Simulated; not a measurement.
# SH on Al(110), longbridge start, 2x2 cell: work function, bands and core levels, part 3 of 3

Wanted: core-level shifts and unfolded surface bands for SH on Al(110), longbridge start, 2x2 cell.

DFT, PBE, plane-wave PAW, default files, scalar-relativistic.

So far, work function, upper face (eV): step 2 (the clean face) 3.95; step 3 (relaxation) 4.69.

In doubt: too few empty bands were carried (step 7), so the values of those runs are not to be relied on.

## Step 4: Bands by layer (continued)

Regions along c: top from 12.5 to 19.7 Å, middle from 10.0 to 12.5 Å, bottom from 3.5 to 10.0 Å.

States with weight above 0.08 nearest the zero at X of the zone, within the window kept, -7.8 to 4.0 eV (levels that the program groups as degenerate share a row):

| E (eV) | weight, total | weight, top | weight, middle | weight, bottom |
| --- | --- | --- | --- | --- |
| -2.93 | 0.21 | 0.10 | 0.04 | 0.08 |
| -2.52 | 0.12 | 0.05 | 0.02 | 0.05 |
| -1.77 | 0.64 | 0.19 | 0.13 | 0.32 |
| -1.35 | 0.10 | 0.03 | 0.02 | 0.04 |
| 0.01 | 0.98 | 0.27 | 0.21 | 0.50 |
| 0.68 | 0.29 | 0.09 | 0.07 | 0.13 |
| 0.76 | 0.11 | 0.03 | 0.03 | 0.05 |
| 1.29 | 0.44 | 0.12 | 0.10 | 0.22 |
| 2.54 | 0.13 | 0.04 | 0.02 | 0.07 |
| 3.05 | 0.56 | 0.16 | 0.10 | 0.30 |

States with weight above 0.08 nearest the zero at Γ of the zone, within the window kept, -7.8 to 4.0 eV (levels that the program groups as degenerate share a row):

| E (eV) | weight, total | weight, top | weight, middle | weight, bottom |
| --- | --- | --- | --- | --- |
| -2.37 | 0.93 | 0.08 | 0.49 | 0.37 |
| -1.35 | 0.16 | 0.07 | 0.03 | 0.06 |
| -0.97 | 0.97 | 0.07 | 0.51 | 0.38 |
| -0.81 | 1.00 | 0.22 | 0.27 | 0.51 |
| -0.42 | 0.76 | 0.21 | 0.17 | 0.38 |
| 0.68 | 0.11 | 0.03 | 0.03 | 0.05 |
| 0.76 | 0.87 | 0.19 | 0.24 | 0.44 |
| 1.29 | 0.13 | 0.04 | 0.03 | 0.07 |
| 1.75 | 0.97 | 0.28 | 0.27 | 0.43 |
| 2.02 | 0.51 | 0.16 | 0.08 | 0.26 |

States with weight above 0.08 nearest the zero at Y of the zone, within the window kept, -7.8 to 4.0 eV (levels that the program groups as degenerate share a row):

| E (eV) | weight, total | weight, top | weight, middle | weight, bottom |
| --- | --- | --- | --- | --- |
| -2.38 | 0.70 | 0.26 | 0.15 | 0.28 |
| -1.77 | 0.26 | 0.12 | 0.05 | 0.08 |
| -1.69 | 0.51 | 0.26 | 0.10 | 0.15 |
| -1.35 | 0.70 | 0.16 | 0.17 | 0.37 |
| 0.45 | 0.18 | 0.07 | 0.03 | 0.08 |
| 0.68 | 0.55 | 0.19 | 0.09 | 0.27 |
| 1.29 | 0.16 | 0.04 | 0.03 | 0.08 |
| 1.48 | 0.96 | 0.23 | 0.23 | 0.51 |
| 1.70 | 0.98 | 0.10 | 0.51 | 0.37 |
| 1.84 | 1.00 | 0.07 | 0.53 | 0.39 |

States with weight above 0.08 nearest the zero at S of the zone, within the window kept, -7.8 to 4.0 eV (levels that the program groups as degenerate share a row):

| E (eV) | weight, total | weight, top | weight, middle | weight, bottom |
| --- | --- | --- | --- | --- |
| -2.38 | 0.26 | 0.07 | 0.06 | 0.13 |
| -1.69 | 0.34 | 0.21 | 0.05 | 0.08 |
| -1.34 | 1.00 | 0.25 | 0.26 | 0.49 |
| -0.60 | 0.92 | 0.28 | 0.23 | 0.40 |
| -0.42 | 0.09 | 0.06 | 0.01 | 0.01 |
| 0.45 | 0.78 | 0.23 | 0.14 | 0.41 |
| 0.72 | 1.00 | 0.29 | 0.26 | 0.45 |
| 0.88 | 0.99 | 0.27 | 0.29 | 0.44 |
| 1.29 | 0.27 | 0.06 | 0.03 | 0.17 |
| 2.02 | 0.46 | 0.18 | 0.07 | 0.21 |

The largest force component on a free atom is 0.045 eV/Å, a little over the usual target of 0.03 eV/Å. At the Fermi level the DOS is 9.07 states/eV a cell, and on the broadened curves Al 3p holds 63 % of the total there.

## Step 5: Core holes

XPS shifts tell sites apart. Each chosen atom gets a core hole in a self-consistent pass of its own.

input.yaml

```yaml
crystal:
  lattice:
    - [8.08, 0.0, 0.0]
    - [0.0, 5.713422792, 0.0]
    - [0.0, 0.0, 22.513422792]
  atoms:
    - { symbol: H, position: [0.6534967949, 0.0, 0.6957592006] }
    - { symbol: S_h, position: [0.4861695686, 0.0, 0.6908150198] }
    - { symbol: Al, position: [-3.33339e-05, 0.0, 0.5825747894] }
    - { symbol: Al_h, position: [0.4988718385, 0.0, 0.5900158547] }
    - { symbol: Al_h, position: [-0.0002602401, 0.5, 0.5826242823] }
    - { symbol: Al, position: [0.4997356122, 0.5, 0.5820817037] }
    - { symbol: Al, position: [0.2539718611, 0.2480582346, 0.5253052654] }
    - { symbol: Al, position: [0.7454809276, 0.2478606557, 0.5254468481] }
    - { symbol: Al, position: [0.2539718611, 0.7519417654, 0.5253052654] }
    - { symbol: Al, position: [0.7454809276, 0.7521393443, 0.5254468481] }
    - { symbol: Al_h, position: [0.0, 0.0, 0.460023849] }
    - { symbol: Al, position: [0.5, 0.0, 0.460023849] }
    - { symbol: Al, position: [0.0, 0.5, 0.460023849] }
    - { symbol: Al, position: [0.5, 0.5, 0.460023849] }
    - { symbol: Al, position: [0.25, 0.25, 0.396579222] }
    - { symbol: Al, position: [0.75, 0.25, 0.396579222] }
    - { symbol: Al, position: [0.25, 0.75, 0.396579222] }
    - { symbol: Al, position: [0.75, 0.75, 0.396579222] }
    - { symbol: Al, position: [0.0, 0.0, 0.333134596] }
    - { symbol: Al, position: [0.5, 0.0, 0.333134596] }
    - { symbol: Al, position: [0.0, 0.5, 0.333134596] }
    - { symbol: Al, position: [0.5, 0.5, 0.333134596] }
kpoints:
  mp_grid: { grid: [6, 8, 1] }
scf:
  occupations: { method: fermi_dirac, width: 0.05 }
  n_extra_bands: 17
hamiltonian:
  xc: pbe
  pseudopotentials: { kind: paw }
output:
  forces: true
  write_potential: true
  volumetric_format: []
  core_levels:
    shells: { S_h: "2p", Al_h: "2p" }
    counted_from: fermi_level
    add_spin: false
efield:
  axis: 3
  dipole_correction: true
```

On the command line:

```bash
> dft run input.yaml --threads 4 --pin off --max-ram 12288MiB --backend cpu --events-out ev --progress --plain --runs-dir out
```

Run time: 3.3 min. Hardware: 4 threads of Arm Neoverse V1, shared host; peak memory 2.1 GiB; 13 min of CPU time.

Levels are total-energy differences with one electron taken from the core. The electron goes to the Fermi level, so the difference is a binding energy from E_F. The hole's nearest image is 5.7 Å away, and the holes carry no spin, so absolute levels are rough.

| atom | region | shell | level (eV) | shift (eV) | potential at nucleus, shift (V) | j lines (eV) | doubts |
| --- | --- | --- | --- | --- | --- | --- | --- |
| S2 | adsorbate | 2p | 162.16 | - | +0.00 | 162.96 / 161.76 | - |
| Al4 | layer 1 | 2p | 73.15 | +0.21 | +0.28 | 73.42 / 73.01 | - |
| Al5 | layer 1 | 2p | 72.91 | -0.03 | +0.08 | 73.18 / 72.77 | - |
| Al11 | layer 3 | 2p | 72.94 | +0.00 | +0.00 | 73.21 / 72.80 | - |

Levels of p, d and f shells are means over their two j lines, weighted by degeneracy; the splitting comes from the atom's own solve. Shifts count from the last listed atom of each element. A higher potential at the nucleus binds core electrons more tightly, so that column is a rough initial-state shift.

The Al 2p lines of the listed atoms alone (other atoms of the cell aren't counted), as Gaussians 0.8 eV wide, no depth weighting. Table of intensity by Al 2p level; read off at these points:

| Al 2p level (eV) | intensity (%) |
| --- | --- |
| 71.40 | 0.0143 |
| 71.60 | 0.133 |
| 71.80 | 0.884 |
| 72.00 | 4.20 |
| 72.20 | 14.4 |
| 72.40 | 35.8 |
| 72.60 | 66.1 |
| 72.80 | 92.1 |
| 72.97 | 100.0 |
| 73.00 | 99.7 |
| 73.20 | 86.1 |
| 73.40 | 60.2 |
| 73.60 | 34.1 |
| 73.80 | 15.3 |
| 74.00 | 5.34 |
| 74.20 | 1.41 |
| 74.40 | 0.277 |
| 74.60 | 0.0399 |
| 74.80 | 0.00416 |

## Step 6: A slab without images along the normal

Cutting the Coulomb interaction along the normal removes the images by another route.

input.yaml: that of step 5 with these lines changed.

```diff
@@ -7,6 +7,6 @@
     - { symbol: H, position: [0.6534967949, 0.0, 0.6957592006] }
-    - { symbol: S_h, position: [0.4861695686, 0.0, 0.6908150198] }
+    - { symbol: S, position: [0.4861695686, 0.0, 0.6908150198] }
     - { symbol: Al, position: [-3.33339e-05, 0.0, 0.5825747894] }
-    - { symbol: Al_h, position: [0.4988718385, 0.0, 0.5900158547] }
-    - { symbol: Al_h, position: [-0.0002602401, 0.5, 0.5826242823] }
+    - { symbol: Al, position: [0.4988718385, 0.0, 0.5900158547] }
+    - { symbol: Al, position: [-0.0002602401, 0.5, 0.5826242823] }
     - { symbol: Al, position: [0.4997356122, 0.5, 0.5820817037] }
@@ -16,3 +16,3 @@
     - { symbol: Al, position: [0.7454809276, 0.7521393443, 0.5254468481] }
-    - { symbol: Al_h, position: [0.0, 0.0, 0.460023849] }
+    - { symbol: Al, position: [0.0, 0.0, 0.460023849] }
     - { symbol: Al, position: [0.5, 0.0, 0.460023849] }
@@ -28,2 +28,3 @@
     - { symbol: Al, position: [0.5, 0.5, 0.333134596] }
+  periodic: [true, true, false]
 kpoints:
@@ -32,3 +33,3 @@
   occupations: { method: fermi_dirac, width: 0.05 }
-  n_extra_bands: 17
+  n_extra_bands: 28
 hamiltonian:
@@ -40,8 +41,12 @@
   volumetric_format: []
-  core_levels:
-    shells: { S_h: "2p", Al_h: "2p" }
-    counted_from: fermi_level
-    add_spin: false
-efield:
-  axis: 3
-  dipole_correction: true
+  dos:
+    projected:
+      site_lists:
+        adsorbate: [0, 1]
+        layer_1: [2, 3, 4, 5]
+        layer_2: [6, 7, 8, 9]
+        layer_3: [10, 11, 12, 13]
+        other_layers: [14, 15, 16, 17, 18, 19, 20, 21]
+    de: 0.05
+    e_range: [-30, 12]
+    method: { smearing: { sigma: 0.15, scheme: gaussian } }
```

The job ended after 1.8 min (4 threads; peak memory 3.8 GiB).

This step gave:

- Fermi energy: -4.325 eV

The DOS has structure finer than the step of the table below, so its rows give means over 1 eV, whole bins alone (the curve runs from -15.3 to 3.98 eV). Peaks (eV: height): total -2.1: 10.2, 1.6: 12.0, 2.3: 11.2, 3.3: 14.8; Al 3p -2.5: 6.98, 0.2: 6.37, 1.7: 8.19, 3.3: 8.80; Al 3s 0.2: 3.12, 0.7: 3.01, 1.6: 3.10, 3.3: 3.07; S 3p -5.6: 1.64, -3.7: 0.988, -2.1: 1.22, -1.6: 1.68; H 1s -13.3: 1.13, -5.6: 0.714, 3.8: 0.570.

Table of DOS by E, zero at the Fermi level; means over each step; values in states/eV/cell:

| E (eV) | total | Al 3p | Al 3s | S 3p | H 1s | S 3s |
| --- | --- | --- | --- | --- | --- | --- |
| -14 | 0.280 | 0.0217 | 0.00903 | 0.00522 | 0.0464 | 0.195 |
| -13 | 1.72 | 0.134 | 0.0554 | 0.0321 | 0.286 | 1.20 |
| -12 | 0 | 0 | 0 | 0 | 0 | 0 |
| -11 | 0.148 | 0.0341 | 0.113 | 1.2e-4 | 5.4e-6 | 9.2e-5 |
| -10 | 1.90 | 0.818 | 1.08 | 0.00138 | 2.4e-4 | 9.7e-4 |
| -9 | 2.74 | 1.57 | 1.16 | 0.00402 | 0.00109 | 0.00187 |
| -8 | 4.02 | 2.43 | 1.57 | 0.0117 | 0.00357 | 0.00288 |
| -7 | 4.08 | 2.60 | 1.43 | 0.0285 | 0.00954 | 0.00146 |
| -6 | 6.92 | 3.56 | 2.18 | 0.740 | 0.316 | 0.0638 |
| -5 | 7.07 | 3.74 | 2.46 | 0.524 | 0.167 | 0.116 |
| -4 | 6.75 | 3.77 | 2.22 | 0.597 | 0.0105 | 0.0720 |
| -3 | 8.92 | 5.74 | 2.22 | 0.803 | 0.00574 | 0.0267 |
| -2 | 9.65 | 6.30 | 1.94 | 1.23 | 0.00459 | 0.00341 |
| -1 | 8.49 | 5.53 | 2.20 | 0.487 | 0.00286 | 0.00280 |
| 0 | 8.92 | 5.72 | 2.59 | 0.174 | 0.00567 | 0.00734 |
| 1 | 10.9 | 7.38 | 2.79 | 0.0998 | 0.0125 | 0.0127 |
| 2 | 10.6 | 7.12 | 2.38 | 0.0907 | 0.0230 | 0.0134 |
| 3 | 12.2 | 7.64 | 2.40 | 0.153 | 0.160 | 0.0458 |

This run's widths, added to any smearing of the DOS itself: Gaussian 0.6 eV, Lorentzian 0.2 eV plus 0.05 an eV of depth. Intensity against binding energy, zero at the Fermi level; values in % of the maximum within 13 eV:

| binding energy (eV) | 21.2 eV | 60 eV | 600 eV | 1486.7 eV | 9251.7 eV |
| --- | --- | --- | --- | --- | --- |
| -1 | 2.17 | 3.41 | 3.66 | 3.99 | 3.86 |
| 0 | 18.2 | 37.7 | 41.3 | 46.7 | 46.9 |
| 1 | 47.9 | 75.7 | 80.0 | 84.8 | 79.5 |
| 2 | 84.3 | 99.8 | 99.3 | 94.2 | 77.4 |
| 3 | 66.0 | 88.3 | 91.9 | 94.2 | 85.5 |
| 4 | 54.9 | 74.7 | 83.9 | 93.3 | 92.3 |
| 5 | 67.2 | 77.3 | 85.5 | 98.0 | 99.9 |
| 6 | 77.3 | 73.9 | 77.1 | 85.1 | 83.4 |
| 7 | 20.1 | 37.6 | 44.2 | 53.3 | 56.4 |
| 8 | 13.2 | 32.0 | 39.9 | 50.0 | 54.5 |
| 9 | 8.95 | 22.8 | 29.7 | 38.0 | 42.3 |
| 10 | 6.39 | 15.9 | 22.3 | 29.9 | 34.2 |
| 11 | 2.38 | 7.21 | 9.72 | 13.3 | 15.7 |
| 12 | - | 8.75 | 10.4 | 14.5 | 18.2 |
| 13 | - | 42.2 | 49.1 | 69.9 | 90.1 |
| 14 | - | 26.7 | 31.0 | 44.1 | 56.8 |
| 15 | - | 5.43 | 6.32 | 8.89 | 11.3 |

From the Fermi level. Table of planar mean, electrostatic potential by z:

| z (Å) | planar mean, electrostatic potential (eV) |
| --- | --- |
| 0 | 3.97 |
| 1 | 3.97 |
| 2 | 3.97 |
| 3 | 3.97 |
| 4 | 3.96 |
| 5 | 3.89 |
| 6 | 3.11 |
| 7 | -2.49 |
| 8 | -4.88 |
| 9 | -4.22 |
| 10 | -4.67 |
| 11 | -4.86 |
| 12 | -4.59 |
| 13 | -4.32 |
| 14 | 0.0647 |
| 15 | 2.42 |
| 16 | 2.45 |
| 17 | 4.56 |
| 18 | 4.68 |
| 19 | 4.68 |
| 20 | 4.68 |
| 21 | 4.68 |
| 22 | 4.68 |
| 23 | 4.68 |
| 24 | 4.68 |
| 25 | 4.68 |
| 26 | 4.68 |
| 27 | 4.68 |
| 28 | 4.68 |
| 29 | 4.68 |
| 30 | 4.68 |
| 31 | 4.66 |
| 32 | 4.08 |
| 33 | 3.97 |
| 34 | 3.97 |
| 35 | 3.97 |
| 36 | 3.97 |
| 37 | 3.97 |
| 38 | 3.97 |
| 39 | 3.97 |

Spectra as before, but with a recipe of its own (widths, and in some runs the light), which changes peak heights and what is resolved: Gaussian 0.6 eV, Lorentzian 0.2 eV plus 0.05 times the binding energy, linear light, analyser at 10°, emission 0° from the normal, Fermi edge at 300 K; some photon energies differ too.

Side by side:

| quantity | this run | base run | difference |
| --- | --- | --- | --- |
| work function, lower face (eV) | 3.9679 | 3.9677 | 2.0e-4 |
| DOS at the Fermi level (states/eV/cell) | 9.0658 | 9.0659 | -1.0e-4 |

The work function move by 0.00 eV at most against the base run, so this change doesn't matter for them.

## Step 7: Other settings: scf.n_extra_bands = 2

This step: DFT, PBE, plane-wave PAW, default files, scalar-relativistic; changed: scf.n_extra_bands = 2.

Some settings are changed to see whether the read-outs move.

input.yaml: that of step 6 with these lines changed.

```diff
@@ -28,3 +28,2 @@
     - { symbol: Al, position: [0.5, 0.5, 0.333134596] }
-  periodic: [true, true, false]
 kpoints:
@@ -33,3 +32,3 @@
   occupations: { method: fermi_dirac, width: 0.05 }
-  n_extra_bands: 28
+  n_extra_bands: 2
 hamiltonian:
@@ -52 +51,4 @@
     method: { smearing: { sigma: 0.15, scheme: gaussian } }
+efield:
+  axis: 3
+  dipole_correction: true
```

The job ended after 30 s (4 threads; peak memory 1.7 GiB).

This step gave:

| Property | Result |
| --- | --- |
| free energy | -11663.4587 eV |
| energy at zero smearing | -11663.4223 eV |
| smearing term TS | 0.07269 eV |
| Fermi energy | -0.1317 eV |
| DOS at the Fermi level | 8.811 states/eV/cell |
| work function, upper face | 4.680 eV |
| work function, lower face | 3.966 eV |

The DOS has structure finer than the step of the table below, so its rows give means over 0.5 eV, whole bins alone (the curve runs from -15.3 to -0.425 eV). Peaks (eV: height): total -13.32: 6.78, -5.62: 9.18, -2.12: 10.2, -0.53: 9.72; Al 3p -7.12: 3.13, -4.92: 4.20, -2.52: 6.98, -0.53: 6.32; Al 3s -5.62: 2.46, -4.72: 2.85, -3.02: 2.41, -0.62: 2.75; S 3p -5.62: 1.64, -3.73: 0.988, -2.12: 1.22, -1.62: 1.67; H 1s -13.32: 1.13, -5.62: 0.714.

DOS against E, zero at the Fermi level; means over each step; values in states/eV/cell:

| E (eV) | total | Al 3p | Al 3s | S 3p | H 1s | S 3s |
| --- | --- | --- | --- | --- | --- | --- |
| -14.5 | 0 | 0 | 0 | 0 | 0 | 0 |
| -14.0 | 0.00275 | 2.1e-4 | 8.9e-5 | 5.1e-5 | 4.6e-4 | 0.00192 |
| -13.5 | 3.28 | 0.255 | 0.106 | 0.0613 | 0.545 | 2.29 |
| -13.0 | 0.716 | 0.0557 | 0.0230 | 0.0134 | 0.119 | 0.500 |
| -12.5 | 0 | 0 | 0 | 0 | 0 | 0 |
| -12.0 | 0 | 0 | 0 | 0 | 0 | 0 |
| -11.5 | 0 | 0 | 0 | 0 | 0 | 0 |
| -11.0 | 0.00930 | 0.00184 | 0.00744 | 8.0e-6 | 0 | 5.9e-6 |
| -10.5 | 1.16 | 0.332 | 0.829 | 9.4e-4 | 6.7e-5 | 7.0e-4 |
| -10.0 | 2.00 | 0.880 | 1.11 | 0.00144 | 2.5e-4 | 0.00103 |
| -9.5 | 2.04 | 1.12 | 0.913 | 0.00139 | 3.7e-4 | 7.8e-4 |
| -9.0 | 2.47 | 1.43 | 1.03 | 0.00311 | 8.5e-4 | 0.00146 |
| -8.5 | 3.90 | 2.24 | 1.64 | 0.00914 | 0.00260 | 0.00363 |
| -8.0 | 4.14 | 2.51 | 1.60 | 0.0113 | 0.00347 | 0.00280 |
| -7.5 | 3.92 | 2.44 | 1.44 | 0.0161 | 0.00513 | 0.00212 |
| -7.0 | 4.28 | 2.73 | 1.49 | 0.0279 | 0.00915 | 0.00157 |
| -6.5 | 4.45 | 2.75 | 1.54 | 0.0945 | 0.0355 | 0.00134 |
| -6.0 | 6.91 | 3.59 | 2.27 | 0.662 | 0.282 | 0.0352 |
| -5.5 | 8.02 | 3.74 | 2.25 | 1.24 | 0.526 | 0.183 |
| -5.0 | 7.06 | 3.87 | 2.52 | 0.386 | 0.109 | 0.100 |
| -4.5 | 6.56 | 3.63 | 2.46 | 0.308 | 0.0291 | 0.0695 |
| -4.0 | 6.86 | 3.87 | 2.26 | 0.582 | 0.00954 | 0.0715 |
| -3.5 | 7.77 | 4.51 | 2.22 | 0.862 | 0.00477 | 0.0709 |
| -3.0 | 8.67 | 5.56 | 2.25 | 0.708 | 0.00568 | 0.0207 |
| -2.5 | 9.82 | 6.72 | 1.87 | 1.07 | 0.00662 | 0.00815 |
| -2.0 | 9.60 | 6.25 | 2.02 | 1.14 | 0.00431 | 0.00280 |
| -1.5 | 9.40 | 5.86 | 2.09 | 1.24 | 0.00349 | 0.00215 |
| -1.0 | 7.71 | 5.08 | 2.04 | 0.348 | 0.00247 | 0.00214 |

This run's widths, added to any smearing of the DOS itself: Gaussian 0.2 eV, Lorentzian 0.05 eV plus 0.08 an eV of depth. Table of intensity by binding energy, zero at the Fermi level; values in % of the maximum within 13 eV:

| binding energy (eV) | 21.2 eV | 150 eV | 600 eV | 1486.7 eV | 9251.7 eV |
| --- | --- | --- | --- | --- | --- |
| -1 | 1.38 | 1.69 | 1.96 | 2.25 | 2.33 |
| 0 | 17.9 | 28.3 | 36.4 | 44.1 | 48.5 |
| 1 | 42.6 | 57.4 | 67.3 | 76.4 | 77.6 |
| 2 | 82.4 | 91.4 | 93.4 | 95.1 | 82.1 |
| 3 | 62.8 | 75.2 | 82.9 | 90.7 | 88.0 |
| 4 | 51.8 | 62.3 | 74.0 | 86.6 | 91.9 |
| 5 | 58.7 | 59.8 | 73.9 | 89.5 | 99.0 |
| 6 | 70.1 | 58.5 | 68.0 | 78.9 | 82.7 |
| 7 | 19.5 | 27.1 | 37.3 | 47.3 | 54.5 |
| 8 | 13.7 | 22.7 | 33.4 | 43.9 | 52.5 |
| 9 | 9.06 | 15.9 | 24.3 | 32.8 | 40.1 |
| 10 | 6.14 | 11.3 | 18.4 | 25.9 | 32.9 |
| 11 | 2.21 | 5.35 | 8.44 | 12.1 | 15.9 |
| 12 | - | 6.57 | 9.65 | 14.0 | 19.6 |
| 13 | - | 25.8 | 37.7 | 55.8 | 79.7 |
| 14 | - | 16.6 | 24.2 | 35.8 | 51.2 |
| 15 | - | 4.21 | 6.12 | 8.97 | 12.7 |

Spectra as before, but with a recipe of its own (widths, and in some runs the light), which changes peak heights and what is resolved: Gaussian 0.2 eV, Lorentzian 0.05 eV plus 0.08 times the binding energy, unpolarised light, analyser at 54.7°, emission 30° from the normal, Fermi edge at 20 K; some photon energies differ too.

The two runs compared:

| quantity | this run | base run | difference |
| --- | --- | --- | --- |
| work function, upper face (eV) | 4.6804 | 4.682 | -0.00160 |
| work function, lower face (eV) | 3.9662 | 3.9677 | -0.00150 |
| DOS at the Fermi level (states/eV/cell) | 8.8108 | 9.0659 | -0.255 |

The work function move by 0.00 eV at most against the base run, so this change doesn't matter for them.

## Step 8: Results

```json
{"work function": "4.68 eV (other face 3.97 eV)", "change from the clean face": "+0.73 eV", "Al core shifts among the listed atoms, from the last listed one": "-0.03 to +0.21 eV"}
```

**Reading.** The Fermi level of SH on Al(110), longbridge start, 2x2 cell lies 4.68 eV (other face 3.97 eV) below the vacuum, a change of +0.73 eV from the clean face. Only the strongest levels a point were stored, too few to count surface states. The group slid 1.9 Å sideways from its starting site. After relaxation S2 stands 2.40 Å above the top layer, bonded to 1 Al atom at 2.27 Å. The bare lower face differs from the lower face of the clean 1×1 slab by 0.03 eV, a measure of the error from mesh and slab. Core shifts: Al -0.03 to +0.21 eV. Among the sites run, the most bound Al 2p level is that of Al4 (layer 1), bonded to 7 Al and 1 S; the least bound, 0.24 eV shallower, that of Al5 (layer 1), bonded to 7 Al. At 21.2 eV the valence spectrum has its highest listed peaks within 10.8 eV at 1.6 eV (S 3p), 2.1 eV (S 3p), 3.5 eV (S 3p), 3.8 eV (S 3p) and 5.6 eV (S 3p). At 1486.7 eV the valence spectrum has its highest listed peaks within 13 eV at 1.6 eV (mixed, Al 3s leading), 2.1 eV (mixed, Al 3s leading), 2.6 eV (mixed, Al 3s leading), 3.4 eV (Al 3s) and 5.6 eV (mixed, Al 3s leading), and the deeper S 3s line at 13.3 eV is higher still. The shell named is the one with most of the intensity, cross sections included, not always the one with most states there. In the main run, from 1486.7 eV towards hard X-rays the Al 3s share grows by 13 points, as its cross section falls more slowly with photon energy than those of the shells it gains on. With Coulomb interaction cut along the normal, the work function stays within 0.02 eV. The run has no spin polarisation and ends without a clear gap; with its odd electron count, a magnetic or distorted insulating state may lie lower. The slab's own atoms span 5.8 Å, so bulk bands appear as a few quantum-well levels, and states of the two faces can mix.

[Logs are printed without paths, hosts, clocks, repeated set-up lines and the standing remarks that a program may print on its own settings, such as how far it seeks lower states.]

[Hosts, paths, dates, database ids (printed as entryN), source tags and the programs' standing remarks are cut or masked in the printed files.]

[Maps of the electrostatic potential energy from the program leave out the sawtooth potential of an applied field or a dipole correction, so their vacuum need not be flat; work functions include it.]
